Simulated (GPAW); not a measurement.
# Calculated records

```json
{"subject": "Ballistic transport through a Re chain with a Li atom on top of one atom, cheap and dear", "lattice_ang": [[9.0, 0.0, 0.0], [0.0, 9.0, 0.0], [0.0, 0.0, 33.75]], "atoms": [["Re", 0.5, 0.5, 0.0333], ["Re", 0.5, 0.5, 0.1], ["Re", 0.5, 0.5, 0.1667], ["Re", 0.5, 0.5, 0.2333], ["Re", 0.5, 0.5, 0.3], ["Re", 0.5, 0.5, 0.3667], ["Re", 0.5, 0.5, 0.4333], ["Re", 0.5, 0.5, 0.5], ["Li", 0.7686, 0.5, 0.5], ["Re", 0.5, 0.5, 0.5667], ["Re", 0.5, 0.5, 0.6333], ["Re", 0.5, 0.5, 0.7], ["Re", 0.5, 0.5, 0.7667], ["Re", 0.5, 0.5, 0.8333], ["Re", 0.5, 0.5, 0.9], ["Re", 0.5, 0.5, 0.9667]], "method": "GPAW LCAO, PAW setups; Landauer transmission from Green's functions with principal layers (ASE), zero bias (and 1 further level or step)", "program": "GPAW 26.7.0", "settings_of_one_run": "DZP basis, PBE, grid spacing 0.2 Å, smearing width 0.1 eV, energies (-2, 2, 0.05) eV, broadening 0.0001 eV, 1×1×3 SCF mesh, 10 k-points along the leads, period 11.25 Å, temperature 200 K, bias (0.1, 0.2, 0.5, 1, 1.5, 2) V", "cost": "6 runs, 24 min in all on 1 thread of Arm Neoverse N1, shared host (the runs of this entry)", "notes": "The geometry was built from estimated bond lengths and not relaxed, so the numbers describe this model structure. The run had no spin polarisation, so a magnetic state, which chains and small molecules with open shells often have, wasn’t tested. Spin-orbit coupling is left out, which matters for the heavy atoms here. The currents use the zero-bias T(E) throughout, which holds only while the bias is small against the distance to the nearest feature.", "results": {"conductance": "5.84 G₀", "transmission_at_the_fermi_level_mean_of_the_spins": "5.84", "thermopower": "about 0 (under 1.5 μV/K)"}}
```

[Logs are printed without paths, hosts, clocks, repeated set-up lines and the standing remarks that a program may print on its own settings, such as how far it seeks lower states.]

[Hosts, paths, dates, database ids (printed as entryN), source tags and the programs' standing remarks are cut or masked in the printed files.]
